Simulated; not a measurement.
**The self-interstitial Si_i (6-fold void) in SiC (F-43m) at charge +3**

Wanted: the geometry of Si_i (6-fold void) at charge +3 in SiC (F-43m), and the states that it brings. We take a cell of 54 host atoms with 1 Si put in.

Program: an electronic-structure code. Level of theory: plane-wave PAW DFT, r2SCAN; relaxation and single points of a defect supercell at fixed charge in a uniform background. Results are calculated unless marked as measured.

**1. Starting point**

The cell holds 55 atoms: 28 Si and 27 C. Its edges and angles: a = 9.242 Å, b = 9.242 Å, c = 9.242 Å, α = 60.0°, β = 60.0°, γ = 60.0°. It derives from SiC (space group F-43m). Nearest the centre at fractional (0.208, 0.208, 0.708): Si55 at 0.00 Å, C6 at 1.81 Å, Si23 at 1.81 Å, Si11 at 1.81 Å, C24 at 1.81 Å, C12 at 1.81 Å, Si29 at 1.81 Å, C22 at 2.83 Å. The cell carries charge +3.

As a file:

```xyz
55
Lattice="0.0000 6.5349 6.5349 6.5349 0.0000 6.5349 6.5349 6.5349 0.0000" Properties=species:S:1:pos:R:3 pbc="T T T"
Si    0.0000    0.0000    0.0000
C     1.0891    1.0891    1.0891
Si    2.1783    2.1783    0.0000
C     3.2674    3.2674    1.0891
Si    4.3566    4.3566    0.0000
C     5.4457    5.4457    1.0891
Si    2.1783    0.0000    2.1783
C     3.2674    1.0891    3.2674
Si    4.3566    2.1783    2.1783
C     5.4457    3.2674    3.2674
Si    6.5349    4.3566    2.1783
C     7.6240    5.4457    3.2674
Si    4.3566    0.0000    4.3566
C     5.4457    1.0891    5.4457
Si    6.5349    2.1783    4.3566
C     7.6240    3.2674    5.4457
Si    8.7132    4.3566    4.3566
C     9.8023    5.4457    5.4457
Si    0.0000    2.1783    2.1783
C     1.0891    3.2674    3.2674
Si    2.1783    4.3566    2.1783
C     3.2674    5.4457    3.2674
Si    4.3566    6.5349    2.1783
C     5.4457    7.6240    3.2674
Si    2.1783    2.1783    4.3566
C     3.2674    3.2674    5.4457
Si    4.3566    4.3566    4.3566
C     5.4457    5.4457    5.4457
Si    6.5349    6.5349    4.3566
C     7.6240    7.6240    5.4457
Si    4.3566    2.1783    6.5349
C     5.4457    3.2674    7.6240
Si    6.5349    4.3566    6.5349
C     7.6240    5.4457    7.6240
Si    8.7132    6.5349    6.5349
C     9.8023    7.6240    7.6240
Si    0.0000    4.3566    4.3566
C     1.0891    5.4457    5.4457
Si    2.1783    6.5349    4.3566
C     3.2674    7.6240    5.4457
Si    4.3566    8.7132    4.3566
C     5.4457    9.8023    5.4457
Si    2.1783    4.3566    6.5349
C     3.2674    5.4457    7.6240
Si    4.3566    6.5349    6.5349
C     5.4457    7.6240    7.6240
Si    6.5349    8.7132    6.5349
C     7.6240    9.8023    7.6240
Si    4.3566    4.3566    8.7132
C     5.4457    5.4457    9.8023
Si    6.5349    6.5349    8.7132
C     7.6240    7.6240    9.8023
Si    8.7132    8.7132    8.7132
C     9.8023    9.8023    9.8023
Si    5.9903    5.9903    2.7229
```

The host's dielectric constants go in as inputs: 7.06 for the electrons alone, 10.43 with the ions, computed on the host (DFPT, PBEsol, on the r2SCAN cell), and a cell off the functional's own equilibrium shifts the ionic part.

The cell's shortest repeat is 9.2 Å.

The run is spin-polarised, with the moment locked to 1 μB.

**2. Relaxing the atoms, r2SCAN**

Each atom starts 0.05 Å or so off its site in a random direction: a symmetric start keeps its symmetry, and would miss off-centre moves and Jahn–Teller distortions. Forces are taken on a 2×2×2 shifted mesh. The cell holds 3 electrons fewer than the neutral one, with a uniform background that keeps it neutral on the whole. The electron count is odd, so at least one spin is unpaired; this run locks the moment at 1 μB.

The input, qp3_M1.relax/input.yaml:

```yaml
crystal:
  lattice:
    - [0.0, 2.17829624, 2.17829624]
    - [2.17829624, 0.0, 2.17829624]
    - [2.17829624, 2.17829624, 0.0]
  atoms:
    - { symbol: Si, position: [0.0, 0.0, 0.0] }
    - { symbol: C, position: [0.25, 0.25, 0.25] }
  supercell: [3, 3, 3]
  defects:
    - { interstitial: { symbol: Si, position: [0.208333, 0.208333, 0.708333] } }
total_charge: 3
basis:
  ecutwfc: 500
  xc_grid: 2
hamiltonian:
  xc: r2scan
  pseudopotentials: { kind: paw, paw: { folder: soft_1 } }
kpoints:
  mp_grid: { grid: [2, 2, 2], shift: [0.5, 0.5, 0.5] }
magnetization:
  spin_polarized: true
  initial_magnetization: 1
  spin_locking: { lock_magnetization: hard }
scf:
  occupations: { method: fixed }
  max_iter: 80
output:
  forces: true
  charged_corrections: { epsilon: 7.06, static_epsilon: 10.43 }
relax:
  f_tol: 0.02
  max_steps: 80
  random_displacement: { amplitude: 0.05, seed: 3416 }
checkpoint:
  write: "../qp3_M1.relax.run"
  compress: false
  write_wavefunctions: true
  write_every: 100000
```

Launch:

```sh
$ dft run input.yaml --threads 4 --pin off --max-ram 7536MiB --backend cpu --events-out ev --progress --plain --runs-dir out
```

Numbers of over 12 decimals in the logs are rounded to 6 here.

The program printed:

```text
[... repeated set-up lines and file paths are left out, and long positions are rounded to six places ...]
Warning: This run holds its total moment fixed (magnetization.spin_locking.lock_magnetization: hard) and mixes its density by anderson or broyden (scf.mixing.algorithm, typed or taken by auto). [...]
Engine: dft, x86_64-unknown-linux-gnu
Pseudopotentials: kind: paw
Pseudopotential: Si, paw, valence charge 4, recommended cutoff 500 eV (meta_gga), soft_1/Si.paw
Pseudopotential: C, paw, valence charge 4, recommended cutoff 500 eV (meta_gga), soft_1/C.paw
Functional definition: r2SCAN
  parameter k0 = 0.174
  parameter k1 = 0.065
  parameter a1 = 4.9479
  exchange = r2scan_x(k0 = k0, k1 = k1, a1 = a1)
  correlation = r2scan_c
Crystal: 55 atoms, lattice volume = 558.142 Å³
Basis set: ecut = 500 eV, 14163 PW (Γ), exchange–correlation on 144×144×144 points (8 copies of the dense FFT grid, shifted against one another)
Bands: 164, of which v1, the nominal top of the filled ones, is band 109 counted from 1 (108 counted from 0)
Symmetry: 1 space group operations
k-points: 4 of 8 (time reversal used)
Non-local potential: Si, projectors of the file, l = 0: 2, l = 1: 2, l = 2: 1
Non-local potential: C, projectors of the file, l = 0: 2, l = 1: 2, l = 2: 1
PAW form: soft (Blöchl's): semilocal exchange-correlation on the pseudo side does not see the compensation charge
PAW frozen core: Si, regenerated for the run's functional (the file was generated under x = pbe(κ = 0.804, μ = 0.219515), c = pbe(β = 0.066725))
PAW frozen core: C, regenerated for the run's functional (the file was generated under x = pbe(κ = 0.804, μ = 0.219515), c = pbe(β = 0.066725))
PAW one-centre angular grid: Si, 302 points (default); XC on 160 Gauss nodes
PAW one-centre angular grid: C, 302 points (default); XC on 219 of its mesh's 2255 points in the sphere
Initial density: superposition of atomic densities (chi_scale 0.1, normalization cell)
Starting moments: Σ|m| = 1 μB on 55 of 55 sites
Initial wavefunctions: pseudopotential atomic-orbital guess
Functional: x = r2scan, c = r2scan; τ floored in thin density (d = 2e-4 eV/Å³)
SCF iter   1: F=—  HF=-24760.324943 eV  |F-HF|=—  |Δ(HF+E_count)|=         —  Δρ=7.51e-2 (↑7.49e-2 ↓7.51e-2)  dr2=1.59e2  dr2_τ=3.85e0  dr2_m=7.83e-2  M=1.000 μB ∫|m|=1.003 μB  β_m=1.20  ethr=3.10e-3  ⟨swp⟩=5.0  Hψ=4602  notcnv=0  defer=410
preconditioner: auto → Resta (q_TF=auto, 2.331 Å⁻¹)  ε∞=3.9  [insulator: Δε(μ)=1.227 eV  Ē_g=13.652 eV  n_scr=112 (ndim 8)  ℏωp=23.2 eV  f_vac=0.000  ε∞_Penn≈3.9]
spin=Collinear: Resta preconditioning applied to the charge; magnetization (m = ρ↑ − ρ↓) channel mixes plain (no charge-response kernel on spin).
SCF iter   2: F=—  HF=-24728.839509 eV  |F-HF|=—  |Δ(HF+E_count)|=    3.15e1  Δρ=4.35e-2 (↑4.35e-2 ↓4.35e-2)  dr2=5.20e1  dr2_τ=2.17e-1  dr2_m=9.18e-4  M=1.000 μB ∫|m|=1.093 μB  β_m=1.20  ethr=3.10e-3  ⟨swp⟩=3.0  Hψ=2306  notcnv=0  defer=422  κ⁻¹=1.0e0(r=1)
SCF iter   3: F=—  HF=-24718.519709 eV  |F-HF|=—  |Δ(HF+E_count)|=    1.03e1  Δρ=1.64e-2 (↑1.64e-2 ↓1.64e-2)  dr2=4.48e0  dr2_τ=1.91e-2  dr2_m=1.15e-3  M=1.000 μB ∫|m|=1.140 μB  β_m=1.20  ethr=3.10e-3  ⟨swp⟩=3.0  Hψ=2073  notcnv=0  defer=421  κ⁻¹=6.0e-2(r=2)
SCF iter   4: F=—  HF=-24718.831616 eV  |F-HF|=—  |Δ(HF+E_count)|=   3.12e-1  Δρ=1.07e-2 (↑1.07e-2 ↓1.07e-2)  dr2=1.56e0  dr2_τ=7.79e-3  dr2_m=1.86e-4  M=1.000 μB ∫|m|=1.122 μB  β_m=1.20  ethr=2.06e-3  ⟨swp⟩=3.1  Hψ=1919  notcnv=0  defer=428  κ⁻¹=4.6e-3(r=3)
SCF iter   5: F=—  HF=-24719.057347 eV  |F-HF|=—  |Δ(HF+E_count)|=   2.26e-1  Δρ=1.95e-3 (↑1.82e-3 ↓1.95e-3)  dr2=8.82e-2  dr2_τ=4.96e-4  dr2_m=4.12e-4  M=1.000 μB ∫|m|=1.103 μB  β_m=1.20  ethr=7.20e-4  ⟨swp⟩=4.0  Hψ=1808  notcnv=0  defer=428  κ⁻¹=1.3e-4(r=4)
SCF iter   6: F=—  HF=-24719.057270 eV  |F-HF|=—  |Δ(HF+E_count)|=   7.75e-5  Δρ=8.07e-4 (↑8.07e-4 ↓7.84e-4)  dr2=1.27e-2  dr2_τ=1.30e-4  dr2_m=2.40e-4  M=1.000 μB ∫|m|=1.108 μB  β_m=1.20  ethr=4.06e-5  ⟨swp⟩=3.2  Hψ=1929  notcnv=0  defer=428  κ⁻¹=8.5e-5(r=5)
SCF iter   7: F=—  HF=-24719.060467 eV  |F-HF|=—  |Δ(HF+E_count)|=   3.20e-3  Δρ=4.08e-4 (↑3.99e-4 ↓4.08e-4)  dr2=2.24e-3  dr2_τ=1.30e-5  dr2_m=1.10e-5  M=1.000 μB ∫|m|=1.107 μB  β_m=1.20  ethr=5.86e-6  ⟨swp⟩=3.1  Hψ=1646  notcnv=0  defer=428  κ⁻¹=1.1e-5(r=6)
SCF iter   8: F=—  HF=-24719.060694 eV  |F-HF|=—  |Δ(HF+E_count)|=   2.26e-4  Δρ=2.61e-4 (↑2.58e-4 ↓2.61e-4)  dr2=8.15e-4  dr2_τ=5.86e-6  dr2_m=5.53e-6  M=1.000 μB ∫|m|=1.105 μB  β_m=1.20  ethr=1.03e-6  ⟨swp⟩=2.0  Hψ=1678  notcnv=0  defer=428  κ⁻¹=4.4e-6(r=7)
SCF iter   9: F=—  HF=-24719.061100 eV  |F-HF|=—  |Δ(HF+E_count)|=   4.07e-4  Δρ=4.69e-5 (↑4.69e-5 ↓4.63e-5)  dr2=3.84e-5  dr2_τ=2.30e-7  dr2_m=9.50e-7  M=1.000 μB ∫|m|=1.105 μB  β_m=1.20  ethr=3.76e-7  ⟨swp⟩=2.4  Hψ=1784  notcnv=0  defer=428  κ⁻¹=2.7e-7(r=8)
SCF iter  10: F=—  HF=-24719.061115 eV  |F-HF|=—  |Δ(HF+E_count)|=   1.44e-5  Δρ=2.13e-5 (↑2.09e-5 ↓2.13e-5)  dr2=8.42e-6  dr2_τ=3.92e-8  dr2_m=7.23e-8  M=1.000 μB ∫|m|=1.105 μB  β_m=1.20  ethr=4.61e-9  ⟨swp⟩=4.0  Hψ=3812  notcnv=0  κ⁻¹=1.7e-7(r=8)
SCF iter  11: F=—  HF=-24719.061113 eV  |F-HF|=—  |Δ(HF+E_count)|=   1.46e-6  Δρ=9.88e-6 (↑9.48e-6 ↓9.88e-6)  dr2=1.41e-6  dr2_τ=9.67e-9  dr2_m=4.58e-8  M=1.000 μB ∫|m|=1.105 μB  β_m=1.20  ethr=3.88e-9  ⟨swp⟩=4.0  Hψ=3272  notcnv=0  κ⁻¹=3.8e-7(r=8)
SCF iter  12: F=-24719.061113 eV  HF=-24719.061113 eV  |F-HF|=1.03e-7  |Δ(HF+E_count)|=   1.78e-7  Δρ=4.98e-6 (↑4.98e-6 ↓4.88e-6)  dr2=3.89e-7  dr2_τ=2.51e-9  dr2_m=4.39e-9  M=1.000 μB ∫|m|=1.105 μB  ethr=6.52e-10  ⟨swp⟩=3.1  Hψ=3045  notcnv=0
SCF 1 converged in 12 iterations: F = -24719.061113 eV  dr2 = 3.89e-7
  greatest PAW one-centre occupation: 0.758 electrons in one spin orbital (limit 2), on the Si atom at site 54 (counted from 0), in its partial waves of l = 0
relax step   1: F+E_penalty+E_count = -24719.06111338 eV  Δ(F+E_penalty+E_count) = +0.000e0 eV  max|allowed force component| = 1.766e1 eV/Å  Δτ_max = 0.0000 Å  (12 SCF iters, dr2 threshold 1.00e-5 eV, accepted)
[... the SCF cycles and remarks between the steps are left out from here to the last step ...]
relax step   2: F+E_penalty+E_count = -24727.05701840 eV  Δ(F+E_penalty+E_count) = -7.996e0 eV  max|allowed force component| = 6.364e0 eV/Å  Δτ_max = 0.1954 Å  (8 SCF iters, dr2 threshold 1.00e-4 eV, accepted)
relax step   3: F+E_penalty+E_count = -24729.04603394 eV  Δ(F+E_penalty+E_count) = -1.989e0 eV  max|allowed force component| = 1.331e0 eV/Å  Δτ_max = 0.1388 Å  (8 SCF iters, dr2 threshold 1.00e-4 eV, accepted)
[...]
SCF iter   1: F=—  HF=-24731.131213 eV  |F-HF|=—  |Δ(HF+E_count)|=         —  Δρ=1.24e-4 (↑1.22e-4 ↓1.24e-4)  dr2=5.71e-4  dr2_τ=5.80e-5  dr2_m=5.17e-7  M=1.000 μB ∫|m|=1.050 μB  β_m=1.20  ethr=1.17e-6  ⟨swp⟩=5.0  Hψ=2617  notcnv=0  defer=428
SCF iter   2: F=—  HF=-24731.131178 eV  |F-HF|=—  |Δ(HF+E_count)|=   3.59e-5  Δρ=8.53e-5 (↑8.48e-5 ↓8.53e-5)  dr2=2.30e-4  dr2_τ=1.74e-7  dr2_m=2.27e-8  M=1.000 μB ∫|m|=1.050 μB  β_m=1.20  ethr=2.63e-7  ⟨swp⟩=1.1  Hψ=1377  notcnv=0  defer=427  κ⁻¹=1.0e0(r=1)
SCF iter   3: F=—  HF=-24731.131119 eV  |F-HF|=—  |Δ(HF+E_count)|=   5.86e-5  Δρ=3.48e-5 (↑3.48e-5 ↓3.48e-5)  dr2=2.98e-5  dr2_τ=6.29e-8  dr2_m=1.39e-8  M=1.000 μB ∫|m|=1.050 μB  β_m=1.20  ethr=1.06e-7  ⟨swp⟩=2.0  Hψ=1567  notcnv=0  defer=426  κ⁻¹=1.4e-1(r=2)
SCF iter   4: F=—  HF=-24731.130891 eV  |F-HF|=—  |Δ(HF+E_count)|=   2.28e-4  Δρ=1.50e-5 (↑1.50e-5 ↓1.49e-5)  dr2=6.26e-6  dr2_τ=1.42e-8  dr2_m=1.15e-9  M=1.000 μB ∫|m|=1.050 μB  β_m=1.20  ethr=1.37e-8  ⟨swp⟩=2.0  Hψ=1532  notcnv=0  defer=402  κ⁻¹=5.6e-3(r=3)
SCF iter   5: F=—  HF=-24731.130891 eV  |F-HF|=—  |Δ(HF+E_count)|=   1.93e-7  Δρ=4.95e-6 (↑4.64e-6 ↓4.95e-6)  dr2=5.21e-7  dr2_τ=3.11e-9  dr2_m=2.80e-9  M=1.000 μB ∫|m|=1.050 μB  β_m=1.20  ethr=2.88e-9  ⟨swp⟩=2.0  Hψ=1597  notcnv=0  defer=402  κ⁻¹=4.7e-4(r=4)
SCF iter   6: F=—  HF=-24731.130891 eV  |F-HF|=—  |Δ(HF+E_count)|=   7.27e-8  Δρ=2.76e-6 (↑2.64e-6 ↓2.76e-6)  dr2=1.37e-7  dr2_τ=4.83e-10  dr2_m=4.77e-10  M=1.000 μB ∫|m|=1.050 μB  β_m=1.20  ethr=4.61e-11  ⟨swp⟩=4.5  Hψ=3912  notcnv=0  κ⁻¹=2.3e-4(r=5)
SCF iter   7: F=—  HF=-24731.130891 eV  |F-HF|=—  |Δ(HF+E_count)|=   2.36e-8  Δρ=8.56e-7 (↑8.30e-7 ↓8.56e-7)  dr2=1.20e-8  dr2_τ=7.50e-11  dr2_m=4.15e-10  M=1.000 μB ∫|m|=1.050 μB  β_m=1.20  ethr=4.61e-11  ⟨swp⟩=3.8  Hψ=3423  notcnv=0  κ⁻¹=2.2e-5(r=6)
SCF iter   8: F=-24731.130891 eV  HF=-24731.130891 eV  |F-HF|=8.26e-10  |Δ(HF+E_count)|=   6.01e-9  Δρ=4.58e-7 (↑4.51e-7 ↓4.58e-7)  dr2=3.30e-9  dr2_τ=2.05e-11  dr2_m=2.46e-11  M=1.000 μB ∫|m|=1.050 μB  ethr=5.53e-12  ⟨swp⟩=3.1  Hψ=3081  notcnv=0
SCF 10 converged in 8 iterations: F = -24731.130891 eV  dr2 = 3.30e-9
relax step  10: F+E_penalty+E_count = -24731.13089102 eV  Δ(F+E_penalty+E_count) = -1.919e-4 eV  max|allowed force component| = 1.542e-2 eV/Å  Δτ_max = 0.0026 Å  (8 SCF iters, accepted)
NSCF: frozen V_eff on 4 k-points
the band table was solved once a step of the walk had ended and its energy, with any forces and stress, was formed, with the checks that follow a solve (7894 applications of the Hamiltonian). They found nothing against the state; [...]
iter 1 solved again at ethr=1.53e-12 eV; its pass at ethr=3.10e-3 eV (dr2=3.32e-9 eV) is discarded
SCF iter   1: F=—  HF=-24731.130891 eV  |F-HF|=—  |Δ(HF+E_count)|=         —  Δρ=4.58e-7 (↑4.50e-7 ↓4.58e-7)  dr2=3.30e-9  dr2_τ=2.05e-11  dr2_m=2.44e-11  M=1.000 μB ∫|m|=1.050 μB  β_m=1.20  ethr=1.53e-12  ⟨swp⟩=2.1  Hψ=4364  notcnv=0
SCF iter   2: F=-24731.130891 eV  HF=-24731.130891 eV  |F-HF|=6.62e-10  |Δ(HF+E_count)|=  4.84e-10  Δρ=3.34e-7 (↑3.29e-7 ↓3.34e-7)  dr2=1.78e-9  dr2_τ=8.53e-12  dr2_m=1.34e-12  M=1.000 μB ∫|m|=1.050 μB  ethr=1.52e-12  ⟨swp⟩=2.0  Hψ=2061  notcnv=0
SCF 11 converged in 2 iterations: F = -24731.130891 eV  dr2 = 1.78e-9
NSCF: frozen V_eff on 4 k-points
the band table was solved once a step of the walk had ended and its energy, with any forces and stress, was formed, with the checks that follow a solve (4920 applications of the Hamiltonian). They found nothing against the state; [...]
SCF converged after 2 iterations
Stability not checked: this state was not tested for a lower state beside it, because the mixer in use, unlike msr1, does not test its closes by its own steps (another_mixer; see scf.mixing.algorithm and scf.lower_state_search)
Magnetization: 1.0000 μB (109.0000 up, 108.0000 down)
Absolute magnetization: 1.0545 μB (∫|ρ↑−ρ↓|, with the PAW one-centre terms)
Spin contamination: 0.0013 ħ² per cell (⟨S²⟩ above its minimum at these occupations)
Per-site moments (μB) at R_I (Å): [(0.00670349, 0.747180), (0.0040703, 0.757433), (0.00926871, 0.773217), [... 52 left out ...]
Free energy (F): -24731.130891 eV
Harris-Foulkes:  -24731.130891 eV  (|F-HF|=6.62e-10)
Internal energy: -24731.130891 eV  (E = F + TS)
E sigma→0 (E₀):  -24731.130891 eV
Fermi energy:    11.797183 (↑ 11.949268, ↓ 9.518628) eV
--- Per-component energies (eV) ---
  E_band       = 728.522339
  E_kinetic    = 3628.644635
  E_local      = -2553.020133  (includes V_loc(G=0)·N_el)
  E_nonlocal   = 1199.871126
  E_hartree    = 878.558863
  E_xc         = -2768.092030
  E_vxc        = -3199.527548  (∫ρ·V_xc dr)
  E_paw        = -17254.377086  (= ΣΔE_a)
  E_vpaw       = -253.171371  (= ΣTr[D̂ρ^β])
  E_aug_tail   = 0.000408  (compensation charges beyond the density's cutoff)
  E_vtau       = 148.607582  (kinetic-family band-sum trace: ∫τ·v_τ [+ j·A + Jᵃ·Aᵃ] dr)
  E_ewald      = -7859.907653
  E_core_change = -2.809022  (= ΣΔE_core)
  E_smearing   = -0.000000  (= −TS)
  E_closure    = 0.000000  (closes the sum)
  E_deformation_potential = 55.585864  (in the stress; not in F)
  Σ components = -24731.130891   (vs F -24731.130891, Δ=0.00e0)
--- Forces (eV/Å), atoms counted from 1 ---
  atom   1  Si    -0.00115068     0.00506420     0.00057955
  atom   2  C      0.00489107     0.00456508    -0.00287406
  [... 3 atoms left out ...]
  atom   6  C     -0.00803988    -0.00868382    -0.00330193
  [... 3 atoms left out ...]
  atom  10  C     -0.00097728     0.00257835    -0.00433562
  atom  11  Si    -0.00178225    -0.01410839     0.00339856
  atom  12  C      0.00327221    -0.00709741     0.00885298
  [... 9 atoms left out ...]
  atom  22  C      0.00201547     0.00011980    -0.00600322
  atom  23  Si    -0.01528970    -0.00247919     0.00342782
  atom  24  C     -0.00820385     0.00299619     0.01016194
  [... 4 atoms left out ...]
  atom  29  Si     0.00512827     0.00393775     0.01359673
  [... 25 atoms left out ...]
  atom  55  Si     0.01460103     0.01367728    -0.01511386
  max |Σ_I F_I| component: 6.93e-3 eV/Å
--- Charged-cell corrections in eV (Makov–Payne, q = +3.000 e, ε = 10.430) ---
  F (periodic)     = -24731.130891  (uncorrected; the corrections below are reported, never added to it)
  E_corr1          = +2.179406  (monopole, q²α_M/2εL)
  F Makov-Payne    = -24728.951485  (F + E_corr1; no measured alignment; for a localised charge, not one spread in a band: unchecked)
  no potential alignment in this run, which stands beside a crystal: run the host's input off dft write-host-input, and read the two finished runs by dft place-levels (neither reads a slab, a wire or a sheet, whose cell leaves a vacuum)
--- Band table (eV; the first three rows and the last of 8) ---
  k-point 0 ↑: bands = ["-7.4956", "-5.9093", "-5.1559", "-4.9651", [... 156 left out ...] "18.4512", "18.4515", "18.5921", "18.6367"]
  k-point 1 ↑: bands = ["-7.4394", "-5.8968", "-5.5241", "-5.1822", [... 156 left out ...] "18.2332", "18.2691", "18.3079", "18.3941"]
  [... further k-points left out ...]
--- Relaxed structure (10 steps of the walk, 10 accepted, 0 SCFs on fresh bases) ---
  F+E_penalty+E_count = -24731.13089102 eV   max|allowed force component| = 1.542e-2 eV/Å
  atoms:
    - { symbol: Si, position: [-0.014840, -0.014203, 0.013831] }
    - { symbol: C, position: [0.085902, 0.086515, 0.074441] }
    [... 3 atoms left out ...]
    - { symbol: C, position: [0.086125, 0.086739, 0.750334] }
    [... 3 atoms left out ...]
    - { symbol: C, position: [0.084792, 0.419221, 0.410199] }
    - { symbol: Si, position: [-0.014848, 0.350278, 0.649358] }
    - { symbol: C, position: [0.085863, 0.410966, 0.750074] }
    [... 9 atoms left out ...]
    - { symbol: C, position: [0.418609, 0.085417, 0.410190] }
    - { symbol: Si, position: [0.349667, -0.014231, 0.649359] }
    - { symbol: C, position: [0.410342, 0.086477, 0.750085] }
    [... 4 atoms left out ...]
    - { symbol: Si, position: [0.348304, 0.348913, 0.649761] }
    [... 25 atoms left out ...]
    - { symbol: Si, position: [0.167114, 0.167730, 0.831102] }
```

It took 4.4 min on 4 threads of Intel Xeon Gold 6455B (Sapphire Rapids), shared host; peak memory 3.3 GiB.

Step by step:

```tsv
step	energy less that of the first step (eV)	largest force component (eV/Å)
1	0.0000	17.6617
2	-7.9959	6.3644
3	-9.9849	1.3314
4	-10.4888	1.3463
5	-11.0000	1.4560
6	-11.6028	1.0946
7	-12.0558	0.2617
8	-12.0677	0.1331
9	-12.0696	0.0341
10	-12.0698	0.0154
```

The atoms that moved most (Å, from the sites as typed, ahead of the random displacement, the mean shift of all atoms taken out):

```tsv
atom	dx	dy	dz	length
Si55	0.535	0.535	-0.533	0.926
Si11	-0.004	-0.208	0.016	0.208
Si23	-0.208	-0.004	0.016	0.208
Si29	-0.010	-0.010	0.202	0.202
Si1	-0.004	-0.004	-0.188	0.188
Si19	-0.010	0.182	0.010	0.182
Si7	0.182	-0.010	0.010	0.182
C2	-0.039	-0.039	0.040	0.068
```

The largest force component ends at 0.0154 eV/Å, within the tolerance of 0.02 eV/Å. The energy fell by 12.07 eV, counted from the randomly displaced start.

Neighbours of Si55 at the end:

```tsv
atom	distance (Å)
C6	1.832
C24	1.835
C12	1.835
C2	1.836
Si29	2.368
Si7	2.369
Si19	2.369
Si23	2.377
Si11	2.377
Si1	2.378
```

Among the atoms that came to bonding distance: Si1–Si55 2.38 Å (from 2.83); C2–Si55 1.84 Å (from 2.83); Si7–Si55 2.37 Å (from 2.83).

(Part 1 of 2 ends here.)

[Logs are printed without paths, hosts, clocks, repeated set-up lines and the standing remarks that a program may print on its own settings, such as how far it seeks lower states.]

[Hosts, paths, dates, database ids (printed as entryN), source tags and the programs' standing remarks are cut or masked in the printed files.]

[A defect's name tells the site on which it was built; relaxed atoms can leave that site.]

[For some hosts the program warned that the k-mesh of the response run may be too coarse for force constants and the static dielectric constant; such warnings are not shown here.]
